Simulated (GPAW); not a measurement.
# Screening of a field by Bi2Te2Se quintuple layer monolayer, part 2 of 2

Aim: the dipole that a field along the normal induces in Bi2Te2Se quintuple layer monolayer.

GPAW 26.7.0; GPAW, PAW setups; layer in a repeated cell with vacuum, relaxation of atoms and in-plane cell (the session's first sound run).

So far. Step 5 (Field on): The dipole is now -0.0865 e Å, against -4.0e-5 in the run without a field. Step 8 (In a field): The dipole is now 0.0865 e Å, against -4.0e-5 in the run without a field.

**9. In a field**

Contents of run.py:

```python
import json
import numpy as np
from ase import Atoms
from gpaw import GPAW, PW
from gpaw.external import ConstantElectricField

slab = Atoms(
    ['Te', 'Bi', 'Se', 'Bi', 'Te'],
    positions=[
        [-0.00000, 2.50264, 7.00000],
        [2.16735, 1.25133, 8.76712],
        [-0.00000, 0.00000, 10.63861],
        [-0.00000, 2.50264, 12.51010],
        [2.16735, 1.25133, 14.27722]],
    cell=[[4.33471, 0.0, 0.0], [-2.16735, 3.75397, 0.0], [0.0, 0.0, 21.2772]],
    pbc=[True, True, False])

slab.calc = GPAW(mode=PW(400), xc='PBE', kpts={'size': (9, 9, 1), 'gamma': True},
                 occupations={'name': 'fermi-dirac', 'width': 0.05}, nbands='160%',
                 convergence={'density': 1e-05}, maxiter=200,
                 poissonsolver={'dipolelayer': 'xy'},
                 external=ConstantElectricField(0.2, [0, 0, 1]),
                 symmetry={'tolerance': 1e-3}, txt='slab.txt')
result = {}
energy = slab.get_potential_energy()
fermi = slab.calc.get_fermi_level()
v = slab.calc.get_electrostatic_potential().mean((0, 1)) - fermi
n = slab.calc.get_pseudo_density().mean((0, 1))
L = slab.cell[2, 2]
z = np.arange(len(v)) * L / len(v)
low, high = slab.positions[:, 2].min(), slab.positions[:, 2].max()
below, above = np.interp([low - 4.8, high + 4.8], z, v)
slopes = [np.interp(x, z, np.gradient(v, z)) for x in (low - 4.8, high + 4.8)]
eps = np.array([[slab.calc.get_eigenvalues(k, s) for k in range(len(slab.calc.get_ibz_k_points()))]
                for s in range(slab.calc.get_number_of_spins())]) - fermi
top, bottom = eps[eps < 0].max(), eps[eps > 0].min()
dipole = slab.get_dipole_moment()[2]
print(f'energy {energy:.4f} eV, Fermi level {fermi:.4f} eV, dipole {dipole:.5f} e A')
print(f'potential 4.8 A off the faces, from the Fermi level: lower {below:.4f} eV, upper {above:.4f} eV')
print(f'slope of the potential there: lower {slopes[0]:.5f}, upper {slopes[1]:.5f} eV/A')
print(f'nearest levels on the mesh: {top:.4f} and {bottom:.4f} eV')
print('magnetic moment', round(slab.get_magnetic_moment(), 3))
result.update(energy=energy, fermi=fermi, dipole=dipole, below=below, above=above, slopes=slopes, edges=[top, bottom],
              z=z.tolist(), v=v.tolist(), n=n.tolist(), positions=slab.positions.tolist(),
              forces=slab.get_forces(apply_constraint=False).tolist(), moments=slab.get_magnetic_moments().tolist())
json.dump(result, open('result.json', 'w'))
```

Command:

```
> OMP_NUM_THREADS=1 OPENBLAS_NUM_THREADS=1 python run.py
```

It took 2.1 min on 1 thread of Intel Xeon at 2.60GHz (Ice Lake), shared host; peak memory 0.46 GiB.

Table of electrostatic potential energy of an electron (without an applied field's), less the Fermi level, planar mean by z:

| z (Å) | electrostatic potential energy of an electron (without an applied field's), less the Fermi level, planar mean (eV) |
| --- | --- |
| 0.0 | 4.99 |
| 0.5 | 5.95 |
| 1.0 | 5.95 |
| 1.5 | 5.95 |
| 2.0 | 5.95 |
| 2.5 | 5.95 |
| 3.0 | 5.95 |
| 3.5 | 5.94 |
| 4.0 | 5.93 |
| 4.5 | 5.90 |
| 5.0 | 5.76 |
| 5.5 | 5.23 |
| 6.0 | 3.16 |
| 6.5 | -3.55 |
| 7.0 | -11.6 |
| 7.5 | -5.45 |
| 8.0 | -3.10 |
| 8.5 | -10.4 |
| 9.0 | -10.7 |
| 9.5 | -2.31 |
| 10.0 | -1.29 |
| 10.5 | -9.08 |
| 11.0 | -5.24 |
| 11.5 | -0.898 |
| 12.0 | -6.17 |
| 12.5 | -13.5 |
| 13.0 | -7.39 |
| 13.5 | -3.86 |
| 14.0 | -10.4 |
| 14.5 | -10.8 |
| 15.0 | -1.36 |
| 15.5 | 2.61 |
| 16.0 | 3.68 |
| 16.5 | 3.94 |
| 17.0 | 4.00 |
| 17.5 | 4.02 |
| 18.0 | 4.02 |
| 18.5 | 4.02 |
| 19.0 | 4.02 |
| 19.5 | 4.02 |
| 20.0 | 4.02 |
| 20.5 | 4.02 |
| 21.0 | 4.28 |

The dipole is now 0.173 e Å, against -4.0e-5 in the run without a field.

**10. In a field**

run.py: that of step 9 with these lines changed.

```diff
@@ -21,3 +21,3 @@
                  poissonsolver={'dipolelayer': 'xy'},
-                 external=ConstantElectricField(0.2, [0, 0, 1]),
+                 external=ConstantElectricField(0.3, [0, 0, 1]),
                  symmetry={'tolerance': 1e-3}, txt='slab.txt')
```

Run time: 2.1 min. Hardware: 1 thread; peak memory 0.46 GiB.

The dipole is now 0.260 e Å, against -4.0e-5 in the run without a field.

**11. The series**

The members are put on one axis.

This step: induced dipole against applied field (GPAW 26.7.0).

Dipole along the normal against field:

| field (V/Å) | dipole along the normal (e·Å) |
| --- | --- |
| -0.200 | -0.173 |
| -0.100 | -0.0865 |
| -0.050 | -0.0433 |
| 0.000 | -4.0e-5 |
| 0.050 | 0.0433 |
| 0.100 | 0.0865 |
| 0.200 | 0.173 |
| 0.300 | 0.260 |

**12. A changed run**

One more run, with changed settings.

This step: GPAW, PAW setups; slab in vacuum (GPAW 26.7.0).

run.py: that of step 10 with these lines changed.

```diff
@@ -4,3 +4,2 @@
 from gpaw import GPAW, PW
-from gpaw.external import ConstantElectricField
 
@@ -17,7 +16,6 @@
 
-slab.calc = GPAW(mode=PW(400), xc='PBE', kpts={'size': (9, 9, 1), 'gamma': True},
+slab.calc = GPAW(mode=PW(400), xc='pbe96', kpts={'size': (9, 9, 1), 'gamma': True},
                  occupations={'name': 'fermi-dirac', 'width': 0.05}, nbands='160%',
-                 convergence={'density': 1e-05}, maxiter=200,
+                 convergence={'density': 1e-05}, maxiter=75,
                  poissonsolver={'dipolelayer': 'xy'},
-                 external=ConstantElectricField(0.3, [0, 0, 1]),
                  symmetry={'tolerance': 1e-3}, txt='slab.txt')
```

The job ended after 0.93 s (1 thread; peak memory 0.1 GiB).

The program refused the input before any cycle.

The program's message: “NameError: Unknown functional: pbe96.”

The change that led to it: xc = "pbe96".

**13. Outcome**

- work function, both faces (Fermi level placed in the gap by the smearing): 4.98 eV
- ionisation energy from the upper face (highest filled level on the mesh): 5.50 eV
- electron affinity from the upper face (lowest empty Kohn-Sham level on the mesh): 4.61 eV
- dipole along the normal: -4.0e-5 e Å, near the numerical noise
- induced dipole per field: 0.866 e Å per V/Å
- out-of-plane polarisability per area, α/(ε0 A): 9.62 Å

In words: The field induces 0.866 e Å per V/Å, a polarisable thickness α/(ε0 A) of 9.62 Å beside 7.28 Å between the outermost nuclei. A perfect conductor would give the distance between its two image planes; a dielectric of thickness t gives t(1 - 1/ε). The levels nearest the Fermi level on the mesh lie 0.890 eV apart, so the slab is gapped there: the smearing puts the Fermi level inside the gap, and from either face the ionisation energy is the work function plus 0.52 eV. Both are Kohn-Sham levels on the mesh, and semilocal gaps are too small, so the affinity tends to come out too large and the ionisation energy too small. The induced dipole is linear in the field over this range. With elements this heavy, spin-orbit coupling can move band edges by tenths of an eV. The layer's cell and atoms come from the relaxation; spin-orbit coupling and temperature are left out.

[Logs are printed without paths, hosts, clocks, repeated set-up lines and the standing remarks that a program may print on its own settings, such as how far it seeks lower states.]

[Hosts, paths, dates, database ids (printed as entryN), source tags and the programs' standing remarks are cut or masked in the printed files.]
